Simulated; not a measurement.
# 6-layer 1T-MgBr2 (AA) in a perpendicular field, part 2 of 3

What dipole does a perpendicular field induce in the 6-layer 1T-MgBr2 (AA), and does the gap follow? A positive field points along +c.

Plane-wave DFT, PBE-D3(BJ), built-in PAW.

So far. Step 2 (Relaxation): The lattice constant a goes from 3.880 to 3.821 Å.

## 3. Single point, field 0, start network

A sawtooth potential applies the field, turning back in the middle of the vacuum. With the dipole correction the typed value is the field outside the slab. The induced dipole is small, so the SCF threshold is tight.

The cell differs from the one that the last finished run ended in (c 92.757 → 52.451 Å).

Contents of input.yaml:

```yaml
crystal:
  lattice:
    - [3.8205276167, 0.0, 0.0]
    - [-1.9102638084, 3.308673972, 0.0]
    - [0.0, 0.0, 52.4508036284]
  atoms:
    - { symbol: Br, position: [0.6666666667, 0.3333333333, 0.1715893633] }
    - { symbol: Mg, position: [0.0, 0.0, 0.2005107269] }
    - { symbol: Br, position: [0.3333333333, 0.6666666667, 0.2293478731] }
    - { symbol: Br, position: [0.6666666667, 0.3333333333, 0.2915651261] }
    - { symbol: Mg, position: [0.0, 0.0, 0.3203786975] }
    - { symbol: Br, position: [0.3333333333, 0.6666666667, 0.3491937178] }
    - { symbol: Br, position: [0.6666666667, 0.3333333333, 0.411308217] }
    - { symbol: Mg, position: [0.0, 0.0, 0.4401195455] }
    - { symbol: Br, position: [0.3333333333, 0.6666666667, 0.4689280301] }
    - { symbol: Br, position: [0.6666666667, 0.3333333333, 0.5310719699] }
    - { symbol: Mg, position: [0.0, 0.0, 0.5598804545] }
    - { symbol: Br, position: [0.3333333333, 0.6666666667, 0.588691783] }
    - { symbol: Br, position: [0.6666666667, 0.3333333333, 0.6508062822] }
    - { symbol: Mg, position: [0.0, 0.0, 0.6796213025] }
    - { symbol: Br, position: [0.3333333333, 0.6666666667, 0.7084348739] }
    - { symbol: Br, position: [0.6666666667, 0.3333333333, 0.7706521269] }
    - { symbol: Mg, position: [0.0, 0.0, 0.7994892731] }
    - { symbol: Br, position: [0.3333333333, 0.6666666667, 0.8284106367] }
kpoints:
  mp_grid: { grid: [12, 12, 1] }
  band_path:
    path: [[0, 0, 0], [0.5, 0, 0], [0.33333333, 0.33333333, 0], [0, 0, 0]]
    npoints: 16
hamiltonian:
  xc: pbe
  dispersion: d3bj
scf:
  occupations: { method: fermi_dirac, width: 0.02585 }
  convergence: { dr2_threshold: 1.0e-10 }
efield:
  axis: 3
  dipole_correction: true
  ramp_position: 0.97
  ramp_width: 0.06
  amplitude: 0
output:
  dos: { projected: true, e_range: [-6, 5] }
  write_potential: true
  write_density: true
  volumetric_format: npy
  elf: true
```

Run with:

```
dft run input.yaml --threads 4 --pin off --max-ram 16384MiB --backend cpu --events-out ev --progress --plain --runs-dir out
```

Numbers of over 12 decimals in the logs are rounded to 6 here.

Log:

```text
[...]
Crystal: 18 atoms, lattice volume = 663.024 Å³
Basis set: ecut = 420 eV, 12943 PW (Γ)
Bands: 90, of which v1, the nominal top of the filled ones, is band 72 counted from 1 (71 counted from 0)
Symmetry: 6 space group operations
k-points: 19 of 144 (time reversal used)
[...]
SCF iter   1: F=—  HF=-44972.395191 eV  |F-HF|=—  |Δ(HF+E_count)|=         —  Δρ=4.76e-4  dr2=2.50e-3  ethr=1.77e-3  p=-0.000 e·Å  D=-6.04e-14 V/Å  ΔV_dip=0.00 eV  dr2_dipole=8.32e-8  V_vac-E_F(+/−)=4.99/4.99 eV  ⟨swp⟩=11.6  Hψ=9505  notcnv=0  defer=43
efield: sawtooth ramp at fractional position 0.9700 (set: `efield.ramp_position`, or a place that a band, a saddle search or an elastic batch's reference lends), width 0.0600; the density the first Hamiltonian is built on has a dipole p = -0.000 e·Å; the dipole correction subtracts the counter field D = -6.04e-14 V/Å, which shifts the + side's vacuum level by +0.00 eV against the − side's; the planar-averaged density in the ramp window peaks in size at 2.8e-6 e/Å³
[...]
SCF iter   2: F=—  HF=-44972.399554 eV  |F-HF|=—  |Δ(HF+E_count)|=   4.36e-3  Δρ=3.29e-4  dr2=9.57e-4  ethr=1.74e-6  p=0.000 e·Å  D=4.47e-5 V/Å  ΔV_dip=-0.00 eV  dr2_dipole=5.15e-8  V_vac-E_F(+/−)=5.00/5.00 eV  ⟨swp⟩=3.6  Hψ=4450  notcnv=0  defer=214
[...]
SCF iter   9: F=-44972.399796 eV  HF=-44972.399796 eV  |F-HF|=7.28e-12  |Δ(HF+E_count)|=  1.46e-10  Δρ=3.97e-8  dr2=1.24e-11  ethr=1.00e-12  p=-0.000 e·Å  D=-5.74e-8 V/Å  ΔV_dip=0.00 eV  dr2_dipole=7.85e-14  V_vac-E_F(+/−)=4.98/4.98 eV  ⟨swp⟩=19.1  Hψ=7895  notcnv=0
SCF 1 converged in 9 iterations: F = -44972.399796 eV  dr2 = 1.24e-11
[...]
NSCF: frozen V_eff on 49 k-points
efield: sawtooth ramp at fractional position 0.9700 (kept from the solve that this one continues, or follows in the run), width 0.0600; the density the first Hamiltonian is built on has a dipole p = -0.000 e·Å; the dipole correction subtracts the counter field D = -5.74e-8 V/Å, which shifts the + side's vacuum level by +0.00 eV against the − side's; the planar-averaged density in the ramp window peaks in size at 1.5e-6 e/Å³
[...]
SCF converged after 9 iterations
Free energy (F): -44972.399796 eV
[...]
Internal energy: -44972.399796 eV  (E = F + TS)
E sigma→0 (E₀):  -44972.399796 eV
Fermi energy:    2.172439 eV
Dipole field:    D = 0.000000 V/Å  (p = 0.000001 e·Å, saw-weighted, corrected)
Work function:   Φ+ = 4.9779 eV   Φ− = 4.9780 eV
Levels:          The Fermi level and band energies are counted from a zero that moves with the ramp; work functions are not
[...]
--- Band table (eV; the first three rows and the last of 19) ---
  k-point 0: bands = [... 68 lower, -0.1760, -0.1707, -0.1707, -0.0996, 4.3809, 4.5117, 4.7207, 4.9779, ... 14 higher]
  k-point 1: bands = [... 68 lower, -0.1953, -0.1932, -0.1859, -0.0957, 4.7006, 4.8127, 4.9961, 5.2272, ... 14 higher]
  k-point 2: bands = [... 68 lower, -0.2555, -0.2439, -0.2390, -0.1570, 5.3915, 5.4573, 5.5701, 5.7176, ... 14 higher]
  k-point 18: bands = [... 68 lower, -0.6812, -0.6812, -0.6074, -0.6074, 5.8179, 5.9220, 6.0784, 6.2604, ... 14 higher]
```

Wall time 1.8 min (4 threads of Arm Neoverse V1, shared host); peak memory 2.8 GiB; 7 min of CPU time.

Numbers from this step:

```yaml
dipole_along_the_normal: 5.48e-7 e·Å
gap_along_the_path: 4.472 eV
smallest_direct_gap_along_the_path: 4.481 eV
ionisation_energy_upper_face: 7.242 eV
electron_affinity_upper_face: 2.769 eV
gap_the_smaller_of_path_and_mesh: 4.472 eV
```

The electron's electrostatic potential energy less the Fermi level oscillates, so the rows of the table below give means over windows of 6.26 Å about each position, cut where the curve ends. Its maxima inside the range that stand out by 2 % of the span (Å: eV): 10.5: -5.87, 13.7: 0.831, 16.8: -5.91, 20.0: 0.809, 23.0: -5.91, 26.2: 0.816, 29.4: -5.91, 32.5: 0.809, 35.7: -5.91, 38.8: 0.831, 42.0: -5.87. Its minima: 9.9: -6.13, 11.2: -6.17, 16.2: -6.17, 17.5: -6.18, 22.4: -6.18, 23.7: -6.18, 28.7: -6.18, 30.0: -6.18, 35.0: -6.18, 36.3: -6.17, 41.2: -6.17, 42.5: -6.13.

Running mean over a fixed 2.8 Å (it still follows the layers) of the planar mean; the ramp of the sawtooth is left out. Table of electron's electrostatic potential energy less the Fermi level by z; means over each step:

z (Å), electron's electrostatic potential energy less the Fermi level (eV) and a bar from the least value:
```
     6.92       1.64 ##############################
    13.18      -3.31 
    19.44      -3.33 
    25.70      -3.33 
    31.96      -3.33 
    38.22      -3.32 
    44.48      -0.21 ###################
```

The density of states has structure finer than the step of the table below, so its rows give means over 0.5 eV, whole bins alone (the curve runs from -6 to 4.2 eV). Peaks (eV: height): -5.37: 31.2, -5.04: 28.5, -3.13: 30.5, -2.97: 58.0, -2.77: 69.1, 3.90: 21.3.

Table of density of states by energy, zero at the Fermi level of the run, which the smearing sets inside the gap; means over each step:

energy (eV), density of states (states/eV a cell) and a bar:
```
     -5.5       18.1 ###############
     -5.0       18.5 ###############
     -4.5        9.1 #######
     -4.0       17.1 ##############
     -3.5       24.1 ###################
     -3.0       37.3 ##############################
     -2.5       20.7 #################
     -2.0        0.0 
     -1.5        0.0 
     -1.0        0.0 
     -0.5        0.0 
      0.0        0.0 
      0.5        0.0 
      1.0        0.0 
      1.5        0.0 
      2.0        0.0 
      2.5        0.3 
      3.0        2.1 ##
      3.5       10.7 #########
```

Projected DOS per atom over height of the atomic layer and energy from the Fermi level. Layers: Br Mg Br Br Mg Br Br Mg Br Br Mg Br Br Mg Br Br Mg Br from below.

Values in states/eV, 12 rows by 16 columns, each cell a mean:
```
0.34 0.90 0.25 0.61 0.61 0.25 0.89 0.34 0.34 0.89 0.25 0.61 0.61 0.25 0.90 0.34
0.06 0.16 0.04 0.11 0.11 0.04 0.15 0.06 0.06 0.15 0.04 0.11 0.11 0.04 0.16 0.06
0.00 0.00 0.00 0.00 0.00 0.00 0.00 0.00 0.00 0.00 0.00 0.00 0.00 0.00 0.00 0.00
0.00 0.00 0.00 0.00 0.00 0.00 0.00 0.00 0.00 0.00 0.00 0.00 0.00 0.00 0.00 0.00
0.00 0.00 0.00 0.00 0.00 0.00 0.00 0.00 0.00 0.00 0.00 0.00 0.00 0.00 0.00 0.00
0.00 0.00 0.00 0.00 0.00 0.00 0.00 0.00 0.00 0.00 0.00 0.00 0.00 0.00 0.00 0.00
0.00 0.00 0.00 0.00 0.00 0.00 0.00 0.00 0.00 0.00 0.00 0.00 0.00 0.00 0.00 0.00
0.39 0.10 0.48 0.30 0.29 0.52 0.12 0.46 0.46 0.12 0.52 0.29 0.30 0.48 0.10 0.39
2.60 0.63 2.76 1.51 1.51 2.71 0.61 2.41 2.41 0.61 2.71 1.51 1.51 2.76 0.63 2.60
1.37 0.35 1.51 0.87 0.86 1.54 0.36 1.37 1.37 0.36 1.54 0.86 0.87 1.51 0.35 1.37
0.96 0.30 1.08 0.60 0.61 1.04 0.27 0.93 0.93 0.27 1.04 0.61 0.60 1.08 0.30 0.96
0.73 0.48 0.91 0.68 0.68 0.93 0.50 0.87 0.87 0.50 0.93 0.68 0.68 0.91 0.48 0.73
```
Columns: height of the atomic layer (Å) from 9 to 43.5 (not evenly spaced); rows upwards: energy from the Fermi level (eV) from -5.96 to 4.12.

Electronic bands along the path, in eV, zero at the Fermi level of the run, which the smearing sets inside the gap:

```
  point  band 69  band 70  band 71  band 72  band 73  band 74  band 75  band 76
      Γ    -2.35    -2.34    -2.34    -2.27     2.21     2.34     2.55     2.81
halfway    -2.53    -2.51    -2.51    -2.46     3.60     3.65     3.73     3.80
      M    -2.82    -2.78    -2.74    -2.72     3.05     3.05     3.07     3.10
halfway    -2.87    -2.82    -2.78    -2.77     3.64     3.64     3.65     3.68
      K    -2.85    -2.85    -2.78    -2.78     3.65     3.75     3.91     4.09
halfway    -2.63    -2.56    -2.52    -2.51     4.05     4.06     4.08     4.11
      Γ    -2.35    -2.34    -2.34    -2.27     2.21     2.34     2.55     2.81
```

Valence density in the ca plane at fractional y = 0.000, with atoms of Mg within 0.2 Å of it. It is the smooth field of the valence electrons, not physical close to the nuclei.

Ten steps, logarithmic in the rise over the least value, from '0' (0 e/Å³) to '9' (26 e/Å³), each cell a mean:
```
00000000000000000000002687200000000000016873
00000000000000000000000232000000000000001321
00000000000000000000110000011000000001100000
00000000000000000001111000111110000011110001
00000000000000000011211000112110000112110001
00000000000000000011111000111110000011110001
00000000000000000001111000111100000011110000
00000000000000000000000011000000000000000110
00000000000000000000001465100000000000014651
00000000000000000000002798300000000000017983
```
Columns run along c (16.0 Å, from fractional 0.03 to 0.34 of the cell), rows up along a (3.8 Å). Atoms in or near the plane, at fractional coordinates: Mg at (0.20, 0.00), Mg at (0.32, 0.00).

ELF in the ca plane at fractional y = 0.000, with atoms of Mg within 0.2 Å of it. It is the smooth field of the valence electrons, not physical close to the nuclei.

Ten even steps from '0' (0.00) to '9' (0.80), each cell a mean:
```
00000000000000000000001444100000000000014442
00000000000000000012320131023210000123311320
00000000000000001356774101477652001467751003
00000000000000013689997313799984003799974126
00000000000000024799997313799995004899984126
00000000000000024789997313799985003899984126
00000000000000012478886212688873002688873115
00000000000000000134552000145431000245520001
00000000000000000001110344111100000011103441
00000000000000000000002424200000000000014343
```
Columns run along c (16.0 Å, from fractional 0.03 to 0.34 of the cell), rows up along a (3.8 Å). Atoms in or near the plane, at fractional coordinates: Mg at (0.20, 0.00), Mg at (0.32, 0.00).

Electrostatic potential energy in the ca plane at fractional y = 0.000, with atoms of Mg within 0.2 Å of it. With pseudopotentials it is smooth inside the atoms' cores, unlike the true potential.

Ten even steps from '0' (-35 eV) to '9' (7 eV), each cell a mean:
```
99999999999999999999985000479999999999850003
99999999999999999999987424789999999999875246
99999999999999999999988777889999999999888778
99999999999999999998888888888899999998888888
99999999999999999998889999988899999988889999
99999999999999999998889999988899999988889999
99999999999999999999888888888999999999888888
99999999999999999999988666789999999999887667
99999999999999999999986201589999999999862015
99999999999999999999974000378999999999850002
```
Columns run along c (16.0 Å, from fractional 0.03 to 0.34 of the cell; values clipped at the 3rd and 97th percentile), rows up along a (3.8 Å). Atoms in or near the plane, at fractional coordinates: Mg at (0.20, 0.00), Mg at (0.32, 0.00).

The gap is 4.47 eV, with the valence edge 7.24 eV and the conduction edge 2.77 eV under the upper vacuum level.

## 4. Single point, field 0.1 V/Å

Edit input.yaml of step 3 so:

```diff
@@ -40,5 +40,4 @@
   ramp_width: 0.06
-  amplitude: 0
+  amplitude: 0.1
 output:
-  dos: { projected: true, e_range: [-6, 5] }
   write_potential: true
@@ -46,2 +45 @@
   volumetric_format: npy
-  elf: true
```

Log:

```text
[...]
Crystal: 18 atoms, lattice volume = 663.024 Å³
Basis set: ecut = 420 eV, 12943 PW (Γ)
Bands: 90, of which v1, the nominal top of the filled ones, is band 72 counted from 1 (71 counted from 0)
Symmetry: 6 space group operations
k-points: 19 of 144 (time reversal used)
[...]
k-point 0: bands = [... 68 lower, 0.0899, 0.1195, 0.3072, 0.3072, 4.0886, 4.4709, 4.7595, 5.0151, ... 14 higher]
  k-point 1: bands = [... 68 lower, 0.0400, 0.0674, 0.1850, 0.2853, 4.3891, 4.7584, 5.0355, 5.2750, ... 14 higher]
  k-point 2: bands = [... 68 lower, -0.1272, -0.0050, 0.1264, 0.2139, 5.0250, 5.3462, 5.5843, 5.7908, ... 14 higher]
  k-point 18: bands = [... 68 lower, -0.5704, -0.5322, -0.3023, -0.2607, 5.5376, 5.8346, 6.0668, 6.2798, ... 14 higher]
[key lines of the parts left out:]
SCF converged after 11 iterations
Free energy (F): -44972.408878 eV
Fermi energy:    2.218421 eV
Dipole field:    D = 0.049570 V/Å  (p = 0.181630 e·Å, saw-weighted, corrected)
```

Elapsed: 1.8 min, on 4 threads; peak memory 2.4 GiB; 7.3 min of CPU time.

The dipole is 0.182 e·Å, and the gap 3.781 eV.

## 5. Single point, field -0.1 V/Å

Edit input.yaml of step 4 so:

```diff
@@ -40,3 +40,3 @@
   ramp_width: 0.06
-  amplitude: 0.1
+  amplitude: -0.1
 output:
```

Log:

```text
[...]
Crystal: 18 atoms, lattice volume = 663.024 Å³
Basis set: ecut = 420 eV, 12943 PW (Γ)
Bands: 90, of which v1, the nominal top of the filled ones, is band 72 counted from 1 (71 counted from 0)
Symmetry: 6 space group operations
k-points: 19 of 144 (time reversal used)
[...]
k-point 0: bands = [... 68 lower, 0.0899, 0.1195, 0.3072, 0.3072, 4.0886, 4.4709, 4.7595, 5.0151, ... 14 higher]
  k-point 1: bands = [... 68 lower, 0.0400, 0.0674, 0.1850, 0.2853, 4.3891, 4.7584, 5.0355, 5.2750, ... 14 higher]
  k-point 2: bands = [... 68 lower, -0.1272, -0.0050, 0.1264, 0.2139, 5.0250, 5.3462, 5.5843, 5.7908, ... 14 higher]
  k-point 18: bands = [... 68 lower, -0.5704, -0.5322, -0.3023, -0.2607, 5.5376, 5.8346, 6.0668, 6.2798, ... 14 higher]
[key lines of the parts left out:]
SCF converged after 11 iterations
Free energy (F): -44972.408878 eV
Fermi energy:    2.218421 eV
Dipole field:    D = -0.049570 V/Å  (p = -0.181630 e·Å, saw-weighted, corrected)
```

The job ended after 1.8 min (4 threads; peak memory 2.4 GiB).

The dipole is -0.182 e·Å, and the gap 3.781 eV.

## 6. Single point, field 0.2 V/Å

Edit input.yaml of step 5 so:

```diff
@@ -40,3 +40,3 @@
   ramp_width: 0.06
-  amplitude: -0.1
+  amplitude: 0.2
 output:
```

Log:

```text
[...]
Crystal: 18 atoms, lattice volume = 663.024 Å³
Basis set: ecut = 420 eV, 12943 PW (Γ)
Bands: 90, of which v1, the nominal top of the filled ones, is band 72 counted from 1 (71 counted from 0)
Symmetry: 6 space group operations
k-points: 19 of 144 (time reversal used)
[...]
k-point 0: bands = [... 68 lower, 0.4641, 0.5025, 0.8082, 0.8082, 3.6454, 4.2457, 4.6907, 4.9616, ... 14 higher]
  k-point 1: bands = [... 68 lower, 0.4097, 0.4976, 0.6342, 0.7845, 3.9329, 4.5191, 4.9582, 5.2336, ... 14 higher]
  k-point 2: bands = [... 68 lower, 0.2039, 0.3074, 0.5495, 0.7100, 4.5384, 5.0679, 5.4748, 5.5840, ... 14 higher]
  k-point 18: bands = [... 68 lower, -0.3097, -0.2351, 0.1342, 0.2126, 5.1080, 5.5736, 5.9757, 6.3689, ... 14 higher]
[key lines of the parts left out:]
SCF converged after 11 iterations
Free energy (F): -44972.436124 eV
Fermi energy:    2.246560 eV
Dipole field:    D = 0.099152 V/Å  (p = 0.363304 e·Å, saw-weighted, corrected)
```

Run time: 1.9 min. Hardware: 4 threads; peak memory 2.4 GiB.

The dipole is 0.363 e·Å, and the gap 2.837 eV.

(Part 2 of 3 ends here.)

[Logs are printed without paths, hosts, clocks, repeated set-up lines and the standing remarks that a program may print on its own settings, such as how far it seeks lower states.]

[Hosts, paths, dates, database ids (printed as entryN), source tags and the programs' standing remarks are cut or masked in the printed files.]

[Maps of the electrostatic potential energy from the program leave out the sawtooth potential of an applied field or a dipole correction, so their vacuum need not be flat; planar profiles and work functions include it.]
